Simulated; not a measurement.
# Pt(100) / 2 × (2 Rh(100), 2 Pt(100)) / Pt(100): do interface resistances add?, part 2 of 2

Aim: resistance against the number of bilayers, first Pt(100) / 2 × (2 Rh(100), 2 Pt(100)) / Pt(100).

unnamed code; plane-wave DFT, PBE, PAW files; ballistic transport by layer matching (Landauer), zero bias; PAW set soft_1 (the session's first sound run).

So far. Step 2 (With 2 films): The lead's potential steps by 12 meV from period to period, small in itself. The program estimates the junction's conductance to 5.1 % from the k-mesh, 1.7 % from the leads' distance from neutral and 13 % from their steps. Step 3 (With 3 films, bilayers 3): The conductance of the junction is 1.1e15 S/m², 7.7 % under the 1.2e15 S/m² of the last finished run, no more than the error estimates, leads' steps apart, of 5.1 and 5.2 % together.

## (4) With 4 films, bilayers 4

The stack now holds 4 films; the k-mesh follows the cell, and the energies span -0.27 to 0.27 eV.

System of this step: Pt(100) / 4 × (2 Rh(100), 2 Pt(100)) / Pt(100). The cell holds 22 atoms: 14 Pt and 8 Rh. Cell: a = 2.773 Å, b = 2.773 Å, c = 41.758 Å, α = 90.0°, β = 90.0°, γ = 90.0°. It derives from Pt and Rh. Regions: lead, 8 atoms (8 Pt); films, 14 atoms (8 Rh and 6 Pt). The structure is stacked along c, and the current runs across the ab planes.

The input, input.yaml:

```yaml
crystal:
  lattice:
    - [2.7731313745, 0.0, 0.0]
    - [0.0, 2.7731313745, 0.0]
    - [0.0, 0.0, 41.7580769559]
  atoms:
    - { symbol: Pt, position: [0.0, 0.0, 0.02347929] }
    - { symbol: Pt, position: [0.5, 0.5, 0.0704378701] }
    - { symbol: Pt, position: [0.0, 0.0, 0.1173964502] }
    - { symbol: Pt, position: [0.5, 0.5, 0.1643550302] }
    - { symbol: Rh, position: [0.0, 0.0, 0.2092455627] }
    - { symbol: Rh, position: [0.5, 0.5, 0.2520680476] }
    - { symbol: Pt, position: [0.0, 0.0, 0.2969585801] }
    - { symbol: Pt, position: [0.5, 0.5, 0.3439171601] }
    - { symbol: Rh, position: [0.0, 0.0, 0.3888076926] }
    - { symbol: Rh, position: [0.5, 0.5, 0.4316301775] }
    - { symbol: Pt, position: [0.0, 0.0, 0.47652071] }
    - { symbol: Pt, position: [0.5, 0.5, 0.52347929] }
    - { symbol: Rh, position: [0.0, 0.0, 0.5683698225] }
    - { symbol: Rh, position: [0.5, 0.5, 0.6111923074] }
    - { symbol: Pt, position: [0.0, 0.0, 0.6560828399] }
    - { symbol: Pt, position: [0.5, 0.5, 0.7030414199] }
    - { symbol: Rh, position: [0.0, 0.0, 0.7479319524] }
    - { symbol: Rh, position: [0.5, 0.5, 0.7907544373] }
    - { symbol: Pt, position: [0.0, 0.0, 0.8356449698] }
    - { symbol: Pt, position: [0.5, 0.5, 0.8826035498] }
    - { symbol: Pt, position: [0.0, 0.0, 0.9295621299] }
    - { symbol: Pt, position: [0.5, 0.5, 0.97652071] }
kpoints:
  mp_grid: { grid: [13, 13, 1] }
hamiltonian:
  xc: pbe
  pseudopotentials: { kind: paw, paw: { folder: soft_1 } }
scf:
  occupations: { method: fermi_dirac, width: 0.1 }
output:
  transmission:
    leads: [[0, 1]]
    kmesh: [26, 26]
    e_range: [-0.27, 0.27]
    de: 0.036
  write_potential: true
  write_density: true
  volumetric_format: npy
```

Started as:

```
$ dft run input.yaml --threads 4 --pin off --max-ram 8192MiB --backend cpu --events-out ev --progress --plain --runs-dir out
```

Numbers of over 12 decimals in the logs are rounded to 6 here.

Output:

```text
[...]
Crystal: 22 atoms, lattice volume = 321.130 Å³
Basis set: ecut = 420 eV, 6407 PW (Γ)
Bands: 233, of which v1, the nominal top of the filled ones, is band 194 counted from 1 (193 counted from 0)
Symmetry: 16 space group operations
[...]
k-points: 28 of 169
[...]
--- Transmission ---
  basis      : 69 plane waves across, 77 finite elements along
  points     : 105, standing for a mesh of 26 x 26
[...]
filled         : 11.9 meV over the level at which it is neutral
    channels       : 2.102071e0 a spin
[...]
slowest decay  : 0.0289 /Å at (0.4615, 0.3846)
  junction   : crystal 0 to crystal 0, 0.70 to 40.50 Å
    transmission   : 1.004955e0 a spin
[...]
resistance     : 5.3885e-4 Ω µm² beyond half of each lead's own
[key lines of the parts left out:]
SCF converged after 11 iterations
Free energy (F): -226569.795724 eV
Fermi energy:    23.094061 eV
```

Elapsed: 2.6 min, on 4 threads of Arm Neoverse V2, shared host; peak memory 2.4 GiB; 9.1 min of CPU time.

This step gave:

```
free energy                                                                : -226569.7957 eV
energy at zero smearing                                                    : -226569.2286 eV
Fermi energy                                                               : 23.09 eV
step of the lead's potential                                               : 11.7 meV
ballistic conductance of the lead                                          : 2.17e15 S/m²
estimated errors of the lead's conductance                                 : 0, 5.1, 2.1 % (band edges, k-mesh, distance from neutral)
lead conductance per cell                                                  : 2.155 G₀
conductance of the junction                                                : 1.00e15 S/m²
junction conductance per cell                                              : 0.9931 G₀
estimated errors of the junction's conductance                             : 1.1, 0.2, 6.2, 74828, 0.8 % (energy step, band edges, k-mesh, leads' steps, distance from neutral)
area resistance that the stack adds (contact term taken off, spin by spin) : 0.5389 fΩ m²
```

Per spin. Table of transmission, zone mean by energy, zero at the Fermi level:

| energy (eV) | transmission, zone mean |
| --- | --- |
| -0.270 | 1.18 |
| -0.234 | 1.20 |
| -0.198 | 1.16 |
| -0.162 | 1.14 |
| -0.126 | 1.04 |
| -0.090 | 1.07 |
| -0.054 | 1.03 |
| -0.018 | 0.986 |
| 0.018 | 1.00 |
| 0.054 | 0.952 |
| 0.090 | 0.885 |
| 0.126 | 0.857 |
| 0.162 | 0.837 |
| 0.198 | 0.783 |
| 0.234 | 0.796 |
| 0.270 | 0.789 |

The conductance of the junction is 1.0e15 S/m², 8.0 % under the 1.1e15 S/m² of the last finished run, no more than the error estimates, leads' steps apart, of 5.2 and 6.2 % together. The estimate from the leads' steps, 74828 %, is larger still.

## (5) With 5 films, bilayers 5

The stack now holds 5 films; the k-mesh follows the cell, and the energies span -0.27 to 0.27 eV.

System of this step: Pt(100) / 5 × (2 Rh(100), 2 Pt(100)) / Pt(100). The cell holds 26 atoms: 16 Pt and 10 Rh. Its edges and angles: a = 2.773 Å, b = 2.773 Å, c = 49.256 Å, α = 90.0°, β = 90.0°, γ = 90.0°. It derives from Pt and Rh. Regions: lead, 8 atoms (8 Pt); films, 18 atoms (10 Rh and 8 Pt). The structure is stacked along c, and the current runs across the ab planes.

The input, input.yaml:

```yaml
crystal:
  lattice:
    - [2.7731313745, 0.0, 0.0]
    - [0.0, 2.7731313745, 0.0]
    - [0.0, 0.0, 49.2562461948]
  atoms:
    - { symbol: Pt, position: [0.0, 0.0, 0.0199050897] }
    - { symbol: Pt, position: [0.5, 0.5, 0.0597152692] }
    - { symbol: Pt, position: [0.0, 0.0, 0.0995254486] }
    - { symbol: Pt, position: [0.5, 0.5, 0.1393356281] }
    - { symbol: Rh, position: [0.0, 0.0, 0.1773925742] }
    - { symbol: Rh, position: [0.5, 0.5, 0.2136962871] }
    - { symbol: Pt, position: [0.0, 0.0, 0.2517532333] }
    - { symbol: Pt, position: [0.5, 0.5, 0.2915634127] }
    - { symbol: Rh, position: [0.0, 0.0, 0.3296203589] }
    - { symbol: Rh, position: [0.5, 0.5, 0.3659240718] }
    - { symbol: Pt, position: [0.0, 0.0, 0.4039810179] }
    - { symbol: Pt, position: [0.5, 0.5, 0.4437911974] }
    - { symbol: Rh, position: [0.0, 0.0, 0.4818481436] }
    - { symbol: Rh, position: [0.5, 0.5, 0.5181518564] }
    - { symbol: Pt, position: [0.0, 0.0, 0.5562088026] }
    - { symbol: Pt, position: [0.5, 0.5, 0.5960189821] }
    - { symbol: Rh, position: [0.0, 0.0, 0.6340759282] }
    - { symbol: Rh, position: [0.5, 0.5, 0.6703796411] }
    - { symbol: Pt, position: [0.0, 0.0, 0.7084365873] }
    - { symbol: Pt, position: [0.5, 0.5, 0.7482467667] }
    - { symbol: Rh, position: [0.0, 0.0, 0.7863037129] }
    - { symbol: Rh, position: [0.5, 0.5, 0.8226074258] }
    - { symbol: Pt, position: [0.0, 0.0, 0.8606643719] }
    - { symbol: Pt, position: [0.5, 0.5, 0.9004745514] }
    - { symbol: Pt, position: [0.0, 0.0, 0.9402847308] }
    - { symbol: Pt, position: [0.5, 0.5, 0.9800949103] }
kpoints:
  mp_grid: { grid: [13, 13, 1] }
hamiltonian:
  xc: pbe
  pseudopotentials: { kind: paw, paw: { folder: soft_1 } }
scf:
  occupations: { method: fermi_dirac, width: 0.1 }
output:
  transmission:
    leads: [[0, 1]]
    kmesh: [26, 26]
    e_range: [-0.27, 0.27]
    de: 0.036
  write_potential: true
  write_density: true
  volumetric_format: npy
```

Output:

```text
[...]
Crystal: 26 atoms, lattice volume = 378.793 Å³
Basis set: ecut = 420 eV, 7553 PW (Γ)
Bands: 275, of which v1, the nominal top of the filled ones, is band 229 counted from 1 (228 counted from 0)
Symmetry: 16 space group operations
[...]
k-points: 28 of 169
[...]
--- Transmission ---
  basis      : 69 plane waves across, 94 finite elements along
  points     : 105, standing for a mesh of 26 x 26
[...]
filled         : 13.5 meV over the level at which it is neutral
    channels       : 2.102071e0 a spin
[...]
slowest decay  : 0.0286 /Å at (0.4615, 0.3846)
  junction   : crystal 0 to crystal 0, 0.70 to 47.99 Å
    transmission   : 9.766408e-1 a spin
[...]
resistance     : 5.7578e-4 Ω µm² beyond half of each lead's own
[key lines of the parts left out:]
SCF converged after 11 iterations
Free energy (F): -264425.158438 eV
Fermi energy:    23.079198 eV
```

Wall time 3.4 min (4 threads); peak memory 3.2 GiB; 12 min of CPU time.

Numbers from this step:

```yaml
free_energy: -264425.1584 eV
energy_at_zero_smearing: -264424.4865 eV
fermi_energy: 23.08 eV
ballistic_conductance_of_the_lead: 2.16e15 S/m²
estimated_errors_of_the_lead_s_conductance: 0, 5.1, 2.4 % (band edges, k-mesh, distance from neutral)
lead_conductance_per_cell: 2.148 G₀
conductance_of_the_junction: 9.64e14 S/m²
junction_conductance_per_cell: 0.9564 G₀
estimated_errors_of_the_junction_s_conductance: 0.1, 2.8, 6.8, 889.7, 0.6 % (energy step, band edges, k-mesh, leads' steps, distance from neutral)
area_resistance_that_the_stack_adds_contact_term_taken_off_spin_by_spin: 0.5758 fΩ m²
```

Per spin. Transmission, zone mean against energy, zero at the Fermi level:

| energy (eV) | transmission, zone mean |
| --- | --- |
| -0.270 | 1.10 |
| -0.234 | 1.15 |
| -0.198 | 1.12 |
| -0.162 | 1.10 |
| -0.126 | 1.01 |
| -0.090 | 1.01 |
| -0.054 | 0.976 |
| -0.018 | 0.962 |
| 0.018 | 0.977 |
| 0.054 | 0.932 |
| 0.090 | 0.833 |
| 0.126 | 0.817 |
| 0.162 | 0.857 |
| 0.198 | 0.765 |
| 0.234 | 0.763 |
| 0.270 | 0.693 |

The conductance of the junction is 9.6e14 S/m², 3.7 % under the 1.0e15 S/m² of the last finished run, within the error estimates, leads' steps apart, of 6.2 and 6.8 %. The estimate from the leads' steps, 890 %, is larger still.

## (6) The ladder

Times are for 4 threads of Arm Neoverse V2, shared host. The runs compared:

| no. | bilayers | area resistance that the stack adds (contact term taken off, spin by spin) (fΩ m²) | conductance of the junction (S/m²) | time | memory (GiB) |
| --- | --- | --- | --- | --- | --- |
| 1 | 2 | 0.3869 | 1.18e15 | 2.5 min | 1.2 |
| 2 | 3 | 0.4603 | 1.09e15 | 1.8 min | 1.7 |
| 3 | 4 | 0.5389 | 1.00e15 | 2.6 min | 2.4 |
| 4 | 5 | 0.5758 | 9.64e14 | 3.4 min | 3.2 |

## (7) With 3 films

A repeat with a changed input, to see how far the result depends on it.

This step: plane-wave DFT, PBE, PAW files; ballistic transport by layer matching (Landauer), zero bias; changed: output.transmission.e_range = [-0.1, 0.1], output.transmission.de = 0.05; PAW set soft_1.

System of this step: Pt(100) / 3 × (2 Rh(100), 2 Pt(100)) / Pt(100). The cell holds 18 atoms: 12 Pt and 6 Rh. Cell: a = 2.773 Å, b = 2.773 Å, c = 34.260 Å, α = 90.0°, β = 90.0°, γ = 90.0°. It derives from Pt and Rh. Regions: lead, 8 atoms (8 Pt); films, 10 atoms (6 Rh and 4 Pt). The structure is stacked along c, and the current runs across the ab planes.

The input, input.yaml:

```yaml
crystal:
  lattice:
    - [2.7731313745, 0.0, 0.0]
    - [0.0, 2.7731313745, 0.0]
    - [0.0, 0.0, 34.2599077169]
  atoms:
    - { symbol: Pt, position: [0.0, 0.0, 0.0286179989] }
    - { symbol: Pt, position: [0.5, 0.5, 0.0858539966] }
    - { symbol: Pt, position: [0.0, 0.0, 0.1430899943] }
    - { symbol: Pt, position: [0.5, 0.5, 0.200325992] }
    - { symbol: Rh, position: [0.0, 0.0, 0.2550413265] }
    - { symbol: Rh, position: [0.5, 0.5, 0.3072359977] }
    - { symbol: Pt, position: [0.0, 0.0, 0.3619513322] }
    - { symbol: Pt, position: [0.5, 0.5, 0.4191873299] }
    - { symbol: Rh, position: [0.0, 0.0, 0.4739026644] }
    - { symbol: Rh, position: [0.5, 0.5, 0.5260973356] }
    - { symbol: Pt, position: [0.0, 0.0, 0.5808126701] }
    - { symbol: Pt, position: [0.5, 0.5, 0.6380486678] }
    - { symbol: Rh, position: [0.0, 0.0, 0.6927640023] }
    - { symbol: Rh, position: [0.5, 0.5, 0.7449586735] }
    - { symbol: Pt, position: [0.0, 0.0, 0.799674008] }
    - { symbol: Pt, position: [0.5, 0.5, 0.8569100057] }
    - { symbol: Pt, position: [0.0, 0.0, 0.9141460034] }
    - { symbol: Pt, position: [0.5, 0.5, 0.9713820011] }
kpoints:
  mp_grid: { grid: [13, 13, 1] }
hamiltonian:
  xc: pbe
  pseudopotentials: { kind: paw, paw: { folder: soft_1 } }
scf:
  occupations: { method: fermi_dirac, width: 0.1 }
output:
  transmission: { leads: [[0, 1]], kmesh: [26, 26], e_range: [-0.1, 0.1], de: 0.05 }
  write_potential: true
  write_density: true
  volumetric_format: npy
```

Output:

```text
[...]
Crystal: 18 atoms, lattice volume = 263.468 Å³
Basis set: ecut = 420 eV, 5231 PW (Γ)
Bands: 191, of which v1, the nominal top of the filled ones, is band 159 counted from 1 (158 counted from 0)
Symmetry: 16 space group operations
[...]
k-points: 28 of 169
[...]
SCF iter   1: F=—  HF=-188724.397603 eV  |F-HF|=—  |Δ(HF+E_count)|=         —  Δρ=1.21e-1  dr2=8.84e2  ethr=3.10e-3  ⟨swp⟩=4.7  Hψ=15796  notcnv=0  defer=132
[...]
SCF iter  11: F=-188714.419030 eV  HF=-188714.419030 eV  |F-HF|=2.80e-8  |Δ(HF+E_count)|=   2.56e-9  Δρ=5.75e-7  dr2=2.84e-8  ethr=3.14e-11  ⟨swp⟩=8.4  Hψ=13009  notcnv=0
SCF 1 converged in 11 iterations: F = -188714.419030 eV  dr2 = 2.84e-8
[...]
transmission: 678 of 6720 steps passed
transmission: 1350 of 6720 steps passed
[...]
transmission: 6720 of 6720 steps passed
SCF converged after 11 iterations
Free energy (F): -188714.419030 eV
[...]
Internal energy: -188713.471474 eV  (E = F + TS)
E sigma→0 (E₀):  -188713.945252 eV
Entropy (-TS):   -0.947556 eV (-52.642 meV/atom)
Fermi energy:    23.118583 eV
[...]
--- Band table (eV; the first three rows and the last of 28) ---
  k-point 0: bands = [... 155 lower, 22.2383, 22.4388, 22.4438, 22.7072, 22.7182, 22.8397, 22.8397, 22.9081, ... 28 higher]
  k-point 1: bands = [... 155 lower, 22.2817, 22.4531, 22.4612, 22.5741, 22.5922, 22.6814, 22.8336, 22.8499, ... 28 higher]
  k-point 2: bands = [... 155 lower, 22.1717, 22.1974, 22.3295, 22.3627, 22.3954, 22.4981, 22.6399, 22.7532, ... 28 higher]
  k-point 27: bands = [... 155 lower, 23.6249, 23.6367, 23.6386, 23.6630, 23.6884, 23.7853, 23.9225, 24.7107, ... 28 higher]
--- Transmission ---
  basis      : 69 plane waves across, 64 finite elements along
  points     : 105, standing for a mesh of 26 x 26
[...]
channels       : 2.173077e0 a spin
    conductance    : none, the energies end too early or step too widely for 300 K: set another output.transmission.e_range or a lower de, or, where they end at an eighth of basis.ecutwfc, a higher one
    slowest decay  : 0.0308 /Å at (0.4615, 0.3846)
  junction   : crystal 0 to crystal 0, 0.70 to 33.00 Å
    transmission   : 1.106341e0 a spin
[...]
```

Wall time 50 s (4 threads); peak memory 1.8 GiB; 3 min of CPU time.

This step gave:

```
free energy                  : -188714.4190 eV
energy at zero smearing      : -188713.9453 eV
Fermi energy                 : 23.12 eV
step of the lead's potential : 12 meV
```

Per spin. Table of transmission, zone mean by energy, zero at the Fermi level:

| energy (eV) | transmission, zone mean |
| --- | --- |
| -0.1000 | 1.13 |
| -0.0500 | 1.13 |
| 0.0000 | 1.11 |
| 0.0500 | 1.01 |
| 0.1000 | 0.891 |

With these settings the solved energies don't cover or resolve the Fermi function, so the program prints no conductance.

## (8) What came out

```json
{
  "area resistance, 2 films": "0.387 fΩ m²",
  "area resistance, 3 films": "0.460 fΩ m²",
  "area resistance, 4 films": "0.539 fΩ m²",
  "area resistance, 5 films": "0.576 fΩ m²"
}
```

What this shows: The stack adds 0.39 fΩ m² with 2 films and 0.58 fΩ m² with 5. From 3 to 5 films it grows by 25 %, though no single step exceeds the two runs' error estimates together. The last film adds 0.037 fΩ m², against 0.19 per film at the start: coherent reflections don't add like series resistors. Atoms sit on ideal sites and aren't relaxed. Spin-orbit coupling is left out, which matters for Pt. The program's estimate of the error from the leads' steps alone runs to 74828 %, although the steps are small; only longer leads would test it. Rh(100) is stretched by 3.1 % in plane to fit Pt(100), at its own atomic volume.

[Logs are printed without paths, hosts, clocks, repeated set-up lines and the standing remarks that a program may print on its own settings, such as how far it seeks lower states.]

[Hosts, paths, dates, database ids (printed as entryN), source tags and the programs' standing remarks are cut or masked in the printed files.]
